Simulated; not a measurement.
# 1T-HfSSe monolayer in a perpendicular field

Aim: how the 1T-HfSSe monolayer screens a field along its normal, and what the field does to its bands. A positive field points along +c.

Method: plane-wave DFT, PBE-D3(BJ), built-in PAW, in the first sound run; inputs show where later runs differ.

### Step 1. The structure

The cell holds 3 atoms: 1 Se, 1 Hf and 1 S. Cell: a = 3.700 Å, b = 3.700 Å, c = 37.762 Å, α = 90.0°, β = 90.0°, γ = 120.0°. Vacuum lies along c.

### Step 2. Relaxation

The starting cell is a guess, so the in-plane lattice and the atoms are relaxed first, with the slab cut off from its images along the normal.

input.yaml reads:

```yaml
crystal:
  lattice:
    - [3.7, 0.0, 0.0]
    - [-1.85, 3.204293994, 0.0]
    - [0.0, 0.0, 37.7621215742]
  atoms:
    - { symbol: Se, position: [0.6666666667, 0.3333333333, 0.4554828829] }
    - { symbol: Hf, position: [0.0, 0.0, 0.5032135892] }
    - { symbol: S, position: [0.3333333333, 0.6666666667, 0.5445171171] }
  periodic: [true, true, false]
kpoints:
  mp_grid: { grid: [12, 12, 1] }
hamiltonian:
  xc: pbe
  dispersion: d3bj
scf:
  occupations: { method: fermi_dirac, width: 0.05 }
  convergence: { dr2_threshold: 1.0e-09 }
relax:
  f_tol: 0.004
  max_steps: 90
  cell: {}
output:
  write_potential: true
  write_density: true
  volumetric_format: npy
```

The run is started by

```console
$ dft run input.yaml --threads 4 --pin off --max-ram 6144MiB --backend cpu --events-out ev --progress --plain --runs-dir out
```

Numbers of over 12 decimals in the logs are rounded to 6 here.

Log:

```text
Warning: relax.cell: scf.convergence.dr2_threshold = 1e-9 eV is looser than the 1.68023650861e-10 eV advised for a relaxation that steers and ends on the stress (1e-10 eV for each atom of the cell: 3, times the square of relax.cell.stress_2d_tol = 0.05 N/m over 13.4 Å (the atoms' height at the walk's start and 5 Å past either face), 3.742e-2 GPa, over a crystal's default 0.05). What an SCF threshold leaves in a stress goes as its square root, and in the free energy as the threshold itself, and one threshold admits the most on a small cell: [figures from the program's tests cut] Set scf.convergence.dr2_threshold to 1.68023650861e-10 eV or tighter. [rest of the remark cut]
Engine: dft, x86_64-unknown-linux-gnu
Pseudopotentials: kind: paw
Pseudopotential: Se, paw, valence charge 16, recommended cutoff 420 eV (normal), Se.paw
Pseudopotential: Hf, paw, valence charge 26, recommended cutoff 420 eV (normal), Hf.paw
Pseudopotential: S, paw, valence charge 6, recommended cutoff 420 eV (normal), S.paw
Functional definition: PBE
  parameter kappa = 0.804
  parameter beta = 0.066725
  exchange = pbe_x(kappa = kappa, mu = beta*pi^2/3)
  correlation = pbe_c(beta = beta)
Crystal: 3 atoms, lattice volume = 447.703 Å³
Basis set: ecut = 420 eV, 8755 PW (Γ), exchange–correlation on 50×50×512 points (8 copies of the dense FFT grid, shifted against one another)
Bands: 29, of which v1, the nominal top of the filled ones, is band 24 counted from 1 (23 counted from 0)
Symmetry: 6 space group operations
Space group: P3m1 (ITA 156), of the structure as read, at distance tolerance 7.7e-5 Å
k-points: 19 of 144 (time reversal used)
Non-local potential: Se, projectors of the file, l = 0: 2, l = 1: 2, l = 2: 3, l = 3: 1
Non-local potential: Hf, projectors of the file, l = 0: 3, l = 1: 2, l = 2: 2, l = 3: 3
Non-local potential: S, projectors of the file, l = 0: 2, l = 1: 2, l = 2: 2
PAW form: soft (Blöchl's): semilocal exchange-correlation on the pseudo side does not see the compensation charge
PAW one-centre angular grid: Se, 590 points (default); XC on 64 Gauss nodes
PAW one-centre angular grid: Hf, 590 points (default); XC on 64 Gauss nodes
PAW one-centre angular grid: S, 110 points (default); XC on 64 Gauss nodes
Initial density: superposition of atomic densities (neutral atoms: chi_scale 0, normalization atom), corrected by the library's trained network
Initial wavefunctions: pseudopotential atomic-orbital guess
Functional: x = pbe(κ = 0.804, μ = 0.219515), c = pbe(β = 0.066725)
SCF iter   1: F=—  HF=-22097.272966 eV  |F-HF|=—  |Δ(HF+E_count)|=         —  Δρ=1.11e-3  dr2=6.32e-2  ethr=1.77e-3  ⟨swp⟩=12.5  Hψ=3364  notcnv=0
preconditioner: auto → Resta (q_TF=auto, 1.880 Å⁻¹)  ε∞=1.7  [insulator: Δε(μ)=0.401 eV  Ē_g=11.758 eV  σ=0.050 eV  W_gap=0.96  n_scr=22 (ndim 8)  ℏωp=9.6 eV  f_vac=0.815  D(μ)=0.03/eV (n_scr^D=0)  ε∞_Penn≈1.7  vacuum switching on, ρ_ref=1.0e-2 e/Å³]
SCF iter   2: F=—  HF=-22097.294988 eV  |F-HF|=—  |Δ(HF+E_count)|=   2.20e-2  Δρ=2.49e-3  dr2=3.14e-1  ethr=1.32e-4  ⟨swp⟩=4.6  Hψ=1365  notcnv=0  defer=3
preconditioner: auto → LDOS  [insulator: Δε(μ)=0.215 eV  Ē_g=11.761 eV  σ=0.050 eV  W_gap=0.77  n_scr=22 (ndim 8)  ℏωp=9.6 eV  f_vac=0.815  D(μ)=0.17/eV (n_scr^D=2)  ε∞_Penn≈1.7  β→1.0]
SCF iter   3: F=—  HF=-22097.266824 eV  |F-HF|=—  |Δ(HF+E_count)|=   2.82e-2  Δρ=3.67e-4  dr2=1.38e-3  ethr=1.32e-4  ⟨swp⟩=3.6  Hψ=896  notcnv=0  defer=3
SCF iter   4: F=—  HF=-22097.266424 eV  |F-HF|=—  |Δ(HF+E_count)|=   4.00e-4  Δρ=1.13e-4  dr2=1.34e-4  ethr=2.88e-6  ⟨swp⟩=3.3  Hψ=1196  notcnv=0  defer=3
SCF iter   5: F=—  HF=-22097.266451 eV  |F-HF|=—  |Δ(HF+E_count)|=   2.70e-5  Δρ=6.48e-5  dr2=7.42e-5  ethr=2.78e-7  ⟨swp⟩=3.3  Hψ=1048  notcnv=0  defer=3
SCF iter   6: F=—  HF=-22097.266423 eV  |F-HF|=—  |Δ(HF+E_count)|=   2.82e-5  Δρ=1.28e-5  dr2=8.98e-7  ethr=1.55e-7  ⟨swp⟩=2.5  Hψ=718  notcnv=0  defer=3
SCF iter   7: F=—  HF=-22097.266510 eV  |F-HF|=—  |Δ(HF+E_count)|=   8.73e-5  Δρ=3.98e-6  dr2=1.37e-7  ethr=1.87e-9  ⟨swp⟩=3.5  Hψ=1268  notcnv=0  defer=3
SCF iter   8: F=—  HF=-22097.266510 eV  |F-HF|=—  |Δ(HF+E_count)|=   8.33e-8  Δρ=1.57e-6  dr2=1.78e-8  ethr=2.86e-10  ⟨swp⟩=3.4  Hψ=1216  notcnv=0  defer=3
SCF iter   9: F=—  HF=-22097.266510 eV  |F-HF|=—  |Δ(HF+E_count)|=   7.87e-9  Δρ=5.94e-7  dr2=1.55e-9  ethr=3.70e-11  ⟨swp⟩=2.8  Hψ=1079  notcnv=0  defer=3
SCF iter  10: F=-22097.266510 eV  HF=-22097.266510 eV  |F-HF|=3.12e-9  |Δ(HF+E_count)|=   1.38e-8  Δρ=1.38e-7  dr2=6.59e-11  ethr=2.08e-12  ⟨swp⟩=11.5  Hψ=4112  notcnv=0
SCF 1 converged in 10 iterations: F = -22097.266510 eV  dr2 = 6.59e-11
  greatest PAW one-centre occupation: 1.000 electrons in one spin orbital (limit 2), on the Se atom at site 0 (counted from 0), in its partial waves of l = 2
relax step   1: F+E_penalty+E_count = -22097.26650991 eV  Δ(F+E_penalty+E_count) = +0.000e0 eV  max|allowed force component| = 1.798e0 eV/Å  Δτ_max = 0.0000 Å  P = -3.891 N/m  Ω = 447.703 Å³  fix = [c, alpha, beta]  reactions: c -0.000 N/m  (10 SCF iters, accepted)
Crystal: 3 atoms, lattice volume = 444.465 Å³
Basis set: ecut = 420 eV, 8707 PW (Γ), exchange–correlation on 50×50×512 points (8 copies of the dense FFT grid, shifted against one another)
Initial density: handed on by an earlier stage of this run
Initial wavefunctions: those handed on with the density
iter 1 solved again at ethr=5.54e-4 eV; its pass at ethr=3.10e-3 eV (dr2=2.66e-1 eV) is discarded
SCF iter   1: F=—  HF=-22097.639839 eV  |F-HF|=—  |Δ(HF+E_count)|=         —  Δρ=4.23e-3  dr2=2.85e-1  ethr=5.54e-4  ⟨swp⟩=2.0  Hψ=3893  notcnv=0
preconditioner: auto → Resta (q_TF=auto, 1.883 Å⁻¹)  ε∞=1.6  [insulator: Δε(μ)=0.714 eV  Ē_g=12.070 eV  σ=0.050 eV  W_gap=1.00  n_scr=22 (ndim 8)  ℏωp=9.6 eV  f_vac=0.825  D(μ)=0.00/eV (n_scr^D=0)  ε∞_Penn≈1.6  vacuum switching on, ρ_ref=1.1e-2 e/Å³]
SCF iter   2: F=—  HF=-22097.602973 eV  |F-HF|=—  |Δ(HF+E_count)|=   3.69e-2  Δρ=2.72e-3  dr2=1.03e-1  ethr=5.54e-4  ⟨swp⟩=4.3  Hψ=1038  notcnv=0
SCF iter   3: F=—  HF=-22097.580566 eV  |F-HF|=—  |Δ(HF+E_count)|=   2.24e-2  Δρ=1.02e-3  dr2=7.92e-3  ethr=2.15e-4  ⟨swp⟩=3.8  Hψ=1162  notcnv=0  defer=2
SCF iter   4: F=—  HF=-22097.581231 eV  |F-HF|=—  |Δ(HF+E_count)|=   6.65e-4  Δρ=7.12e-4  dr2=1.37e-2  ethr=1.65e-5  ⟨swp⟩=3.4  Hψ=1201  notcnv=0  defer=3
SCF iter   5: F=—  HF=-22097.579726 eV  |F-HF|=—  |Δ(HF+E_count)|=   1.51e-3  Δρ=2.07e-4  dr2=1.65e-4  ethr=1.65e-5  ⟨swp⟩=2.2  Hψ=766  notcnv=0  defer=6
SCF iter   6: F=—  HF=-22097.579795 eV  |F-HF|=—  |Δ(HF+E_count)|=   6.96e-5  Δρ=7.18e-5  dr2=2.08e-5  ethr=3.43e-7  ⟨swp⟩=3.3  Hψ=1229  notcnv=0  defer=6
[...]
iter 1 solved again at ethr=1.05e-5 eV; its pass at ethr=3.10e-3 eV (dr2=5.03e-3 eV) is discarded
SCF iter   1: F=—  HF=-22097.588077 eV  |F-HF|=—  |Δ(HF+E_count)|=         —  Δρ=5.93e-4  dr2=4.72e-3  ethr=1.05e-5  ⟨swp⟩=3.0  Hψ=3258  notcnv=0
preconditioner: auto → Resta (q_TF=auto, 1.884 Å⁻¹)  ε∞=1.6  [insulator: Δε(μ)=0.767 eV  Ē_g=12.018 eV  σ=0.050 eV  W_gap=1.00  n_scr=22 (ndim 8)  ℏωp=9.7 eV  f_vac=0.822  D(μ)=0.00/eV (n_scr^D=0)  ε∞_Penn≈1.6  vacuum switching on, ρ_ref=1.0e-2 e/Å³]
SCF iter   2: F=—  HF=-22097.587580 eV  |F-HF|=—  |Δ(HF+E_count)|=   4.96e-4  Δρ=3.99e-4  dr2=2.81e-3  ethr=9.83e-6  ⟨swp⟩=2.9  Hψ=897  notcnv=0
SCF iter   3: F=—  HF=-22097.587157 eV  |F-HF|=—  |Δ(HF+E_count)|=   4.23e-4  Δρ=1.85e-4  dr2=5.05e-4  ethr=5.85e-6  ⟨swp⟩=2.9  Hψ=1012  notcnv=0
SCF iter   4: F=—  HF=-22097.587111 eV  |F-HF|=—  |Δ(HF+E_count)|=   4.64e-5  Δρ=1.20e-4  dr2=1.55e-4  ethr=1.05e-6  ⟨swp⟩=2.7  Hψ=696  notcnv=0
SCF iter   5: F=—  HF=-22097.587099 eV  |F-HF|=—  |Δ(HF+E_count)|=   1.13e-5  Δρ=4.72e-5  dr2=1.47e-5  ethr=3.23e-7  ⟨swp⟩=2.9  Hψ=876  notcnv=0
SCF iter   6: F=—  HF=-22097.587100 eV  |F-HF|=—  |Δ(HF+E_count)|=   1.03e-6  Δρ=1.49e-5  dr2=8.68e-7  ethr=3.06e-8  ⟨swp⟩=2.6  Hψ=962  notcnv=0
SCF iter   7: F=—  HF=-22097.587184 eV  |F-HF|=—  |Δ(HF+E_count)|=   8.38e-5  Δρ=3.03e-6  dr2=2.60e-8  ethr=1.81e-9  ⟨swp⟩=3.0  Hψ=1075  notcnv=0
SCF iter   8: F=—  HF=-22097.587184 eV  |F-HF|=—  |Δ(HF+E_count)|=   2.83e-8  Δρ=1.48e-6  dr2=6.49e-9  ethr=5.41e-11  ⟨swp⟩=3.2  Hψ=1312  notcnv=0
SCF iter   9: F=—  HF=-22097.587184 eV  |F-HF|=—  |Δ(HF+E_count)|=   8.55e-9  Δρ=5.15e-7  dr2=9.69e-10  ethr=2.08e-12  ⟨swp⟩=10.1  Hψ=4877  notcnv=0
SCF iter  10: F=-22097.587184 eV  HF=-22097.587184 eV  |F-HF|=1.13e-10  |Δ(HF+E_count)|=  7.17e-10  Δρ=9.30e-8  dr2=4.21e-11  ethr=2.02e-12  ⟨swp⟩=9.4  Hψ=3730  notcnv=0
SCF 3 converged in 10 iterations: F = -22097.587184 eV  dr2 = 4.21e-11
relax step   3: F+E_penalty+E_count = -22097.58718414 eV  Δ(F+E_penalty+E_count) = -7.302e-3 eV  max|allowed force component| = 2.695e-2 eV/Å  Δτ_max = 0.0303 Å  P = -0.226 N/m  Ω = 443.196 Å³  energy of the carried Pulay correction = +8.763e-5 eV  fix = [c, alpha, beta]  reactions: c -0.000 N/m  (10 SCF iters, accepted)
[...]
relax step   4: F+E_penalty+E_count = -22097.58747571 eV  Δ(F+E_penalty+E_count) = -2.916e-4 eV  max|allowed force component| = 5.779e-3 eV/Å  Δτ_max = 0.0002 Å  P = -0.054 N/m  Ω = 442.030 Å³  energy of the carried Pulay correction = +1.104e-4 eV  fix = [c, alpha, beta]  reactions: c -0.000 N/m  (8 SCF iters, accepted)
[...]
relax step   5: F+E_penalty+E_count = -22097.58750593 eV  Δ(F+E_penalty+E_count) = -3.022e-5 eV  max|allowed force component| = 2.119e-3 eV/Å  Δτ_max = 0.0007 Å  P = -0.000 N/m  Ω = 441.561 Å³  energy of the carried Pulay correction = +1.196e-4 eV  fix = [c, alpha, beta]  reactions: c -0.000 N/m  (7 SCF iters, accepted)
Initial wavefunctions: pseudopotential atomic-orbital guess (no wavefunctions were taken with the density)
iter 1 solved again at ethr=4.10e-7 eV; its pass at ethr=3.10e-3 eV (dr2=1.97e-4 eV) is discarded
SCF iter   1: F=—  HF=-22097.587276 eV  |F-HF|=—  |Δ(HF+E_count)|=         —  Δρ=5.65e-6  dr2=3.91e-8  ethr=4.10e-7  ⟨swp⟩=5.7  Hψ=5827  notcnv=0
eigensolver tolerance schedule: the retry pair's looser diagonalisation over-reported the residual by 5029.83 of it (diagonalisation noise at 1.98 of the residual, at the tolerance the schedule requests for it); recorded, not acted on — ethr = c·dr2/N_el stays at c = 1.0e-1
preconditioner: auto → Resta (q_TF=auto, 1.885 Å⁻¹)  ε∞=1.6  [insulator: Δε(μ)=0.727 eV  Ē_g=12.028 eV  σ=0.050 eV  W_gap=1.00  n_scr=22 (ndim 8)  ℏωp=9.7 eV  f_vac=0.823  D(μ)=0.00/eV (n_scr^D=0)  ε∞_Penn≈1.6  vacuum switching on, ρ_ref=1.0e-2 e/Å³]
SCF iter   2: F=—  HF=-22097.587361 eV  |F-HF|=—  |Δ(HF+E_count)|=   8.56e-5  Δρ=3.06e-6  dr2=3.04e-8  ethr=8.15e-11  ⟨swp⟩=5.2  Hψ=2002  notcnv=0
SCF iter   3: F=—  HF=-22097.587361 eV  |F-HF|=—  |Δ(HF+E_count)|=  6.88e-10  Δρ=1.62e-6  dr2=5.52e-9  ethr=6.33e-11  ⟨swp⟩=2.8  Hψ=924  notcnv=0
SCF iter   4: F=—  HF=-22097.587361 eV  |F-HF|=—  |Δ(HF+E_count)|=   4.04e-9  Δρ=8.20e-7  dr2=1.09e-8  ethr=1.15e-11  ⟨swp⟩=3.1  Hψ=1031  notcnv=0
SCF iter   5: F=-22097.587361 eV  HF=-22097.587361 eV  |F-HF|=6.98e-10  |Δ(HF+E_count)|=  5.31e-10  Δρ=4.06e-7  dr2=4.05e-10  ethr=2.08e-12  ⟨swp⟩=13.9  Hψ=5106  notcnv=0
SCF 6 converged in 5 iterations: F = -22097.587361 eV  dr2 = 4.05e-10
relax step   6: F+E_penalty+E_count = -22097.58736146 eV  Δ(F+E_penalty+E_count) = +1.445e-4 eV  max|allowed force component| = 2.056e-3 eV/Å  Δτ_max = 0.0000 Å  P = +0.002 N/m  Ω = 441.561 Å³  fix = [c, alpha, beta]  reactions: c +0.000 N/m  stress off target by 1.96e-3 N/m on what of the cell is left free  SCF on the basis re-selected at this cell (its energy is not comparable with the rows above)  (5 SCF iters)
basis re-selected at this cell: Δ(F+E_penalty+E_count) = +1.445e-4 eV, ΔP = +0.002 N/m vs the last step (what re-selecting the basis moved, of the pressure what is left beyond the Pulay correction that the steps carried, after the strain that the cell walked since its last selection, with what the two solves' SCF thresholds leave and, on support functions, any second-order correction that the steps lacked; it is no m [...]
SCF converged after 5 iterations
Free energy (F): -22097.587361 eV
Harris-Foulkes:  -22097.587361 eV  (|F-HF|=6.98e-10)
Internal energy: -22097.587333 eV  (E = F + TS)
E sigma→0 (E₀):  -22097.587347 eV
Entropy (-TS):   -0.000028 eV (-0.009 meV/atom)
Fermi energy:    -5.376003 eV
--- Per-component energies (eV) ---
  E_band       = -1305.394225
  E_kinetic    = 646.138095
  E_local      = -153983.085273  (includes V_loc(G=0)·N_el)
  E_nonlocal   = -1811.727058
  E_hartree    = 76327.355251
  E_xc         = -501.177691
  E_vxc        = -451.485399  (∫ρ·V_xc dr)
  E_paw        = -9437.856490  (= ΣΔE_a)
  E_vpaw       = 1640.056652  (= ΣTr[D̂ρ^β])
  E_aug_tail   = -0.000582  (compensation charges beyond the density's cutoff)
  E_ewald      = 66663.490589
  E_disp       = -0.724175  (pairwise vdW)
  E_smearing   = -0.000028  (= −TS)
  E_closure    = 0.000000  (closes the sum)
  Σ components = -22097.587361   (vs F -22097.587361, Δ=0.00e0)
--- Forces (eV/Å), atoms counted from 1 ---
  atom   1  Se     0.00000000     0.00000000     0.00048469
  atom   2  Hf    -0.00000000    -0.00000000    -0.00205680
  atom   3  S      0.00000000    -0.00000000     0.00157027
  max |Σ_I F_I| component: 1.84e-6 eV/Å
--- 2D stress c σ (N/m, compression-positive) ---
        0.001958       0.000000       0.000000
        0.000000       0.001958       0.000000
        0.000000       0.000000       0.000000
  P = ½ c Tr σ = 0.0020 N/m
--- Band table (eV; the first three rows and the last of 19) ---
  k-point 0: bands = [... 20 lower, -8.5847, -7.0064, -5.7141, -5.7141, -4.1150, -4.1150, -3.5400, -1.1754, ... 1 higher]
  k-point 1: bands = [... 20 lower, -8.5513, -6.8487, -6.2905, -5.9438, -4.0907, -3.8425, -3.3430, -1.0761, ... 1 higher]
  k-point 2: bands = [... 20 lower, -8.4738, -7.4073, -6.5816, -6.3454, -4.2780, -3.3304, -2.9788, -1.4329, ... 1 higher]
  k-point 18: bands = [... 20 lower, -9.3037, -8.0407, -7.9247, -7.8324, -3.3596, -2.8134, -2.5628, -0.4969, ... 1 higher]
  the weakly bound empty levels are not read free of the cell's end (no_gap_told)
--- Relaxed structure (5 steps of the walk, 5 accepted, 1 SCFs on fresh bases) ---
  F+E_penalty+E_count = -22097.58736146 eV   max|allowed force component| = 2.056e-3 eV/Å   (the final SCF, on the basis selected at the relaxed cell)
  cell:  # Å, volume = 441.5614 Å³
    - [3.674532, 0.0, 0]
    - [-1.837266, 3.182238, 0]
    - [0, 0, 37.7621215742]
  atoms:
    - { symbol: Se, position: [0.666667, 0.333333, 0.459827] }
    - { symbol: Hf, position: [0, 0, 0.503139] }
    - { symbol: S, position: [0.333333, 0.666667, 0.540248] }
```

Wall time 40 s (4 threads of Intel Xeon Platinum 8175M at 2.50GHz (Skylake/Cascade Lake), shared host); peak memory 0.92 GiB.

Step by step:

```csv
step,energy less that of the first step (eV),largest force component (eV/Å),volume (Å³)
1,0.0000,1.7984,447.70
2,-0.3134,0.3291,444.47
3,-0.3207,0.0269,443.20
4,-0.3210,0.0058,442.03
5,-0.3210,0.0021,441.56
6*,-0.3209,0.0021,441.56
```

Relaxation steps marked * repeat the geometry before them on a plane-wave basis chosen anew for their cell, so energy and pressure can jump there.

The run keeps the 6 symmetry operations that it works with, so distortions that break them were not tested.

| cell as run | before | after | change |
| --- | --- | --- | --- |
| a (Å) | 3.700 | 3.675 | -0.7 % |
| b (Å) | 3.700 | 3.675 | -0.7 % |

The atoms that moved most (Å, along periodic axes as changes of fractional coordinates times the final cell, across vacuum about the mean position):

| atom | dx | dy | dz | length |
| --- | --- | --- | --- | --- |
| Se1 | 0.000 | 0.000 | 0.164 | 0.164 |
| S3 | 0.000 | 0.000 | -0.161 | 0.161 |

Final coordinates:

```cif
data_structure
_symmetry_space_group_name_H-M 'P 1'
_symmetry_Int_Tables_number 1
_cell_length_a 3.6745
_cell_length_b 3.6745
_cell_length_c 37.7621
_cell_angle_alpha 90.000
_cell_angle_beta 90.000
_cell_angle_gamma 120.000
_cell_volume 441.56
loop_
_atom_site_label
_atom_site_type_symbol
_atom_site_fract_x
_atom_site_fract_y
_atom_site_fract_z
_atom_site_occupancy
Se1 Se 0.66667 0.33333 0.45983 1
Hf2 Hf 0.00000 0.00000 0.50314 1
S3 S 0.33333 0.66667 0.54025 1
```

The lattice constant a goes from 3.700 to 3.675 Å.

(Continued in part 2 of 3.)

[Logs are printed without paths, hosts, clocks, repeated set-up lines and the standing remarks that a program may print on its own settings, such as how far it seeks lower states.]

[Hosts, paths, dates, database ids (printed as entryN), source tags and the programs' standing remarks are cut or masked in the printed files.]

[Maps of the electrostatic potential energy from the program leave out the sawtooth potential of an applied field or a dipole correction, so their vacuum need not be flat; planar profiles and work functions include it.]
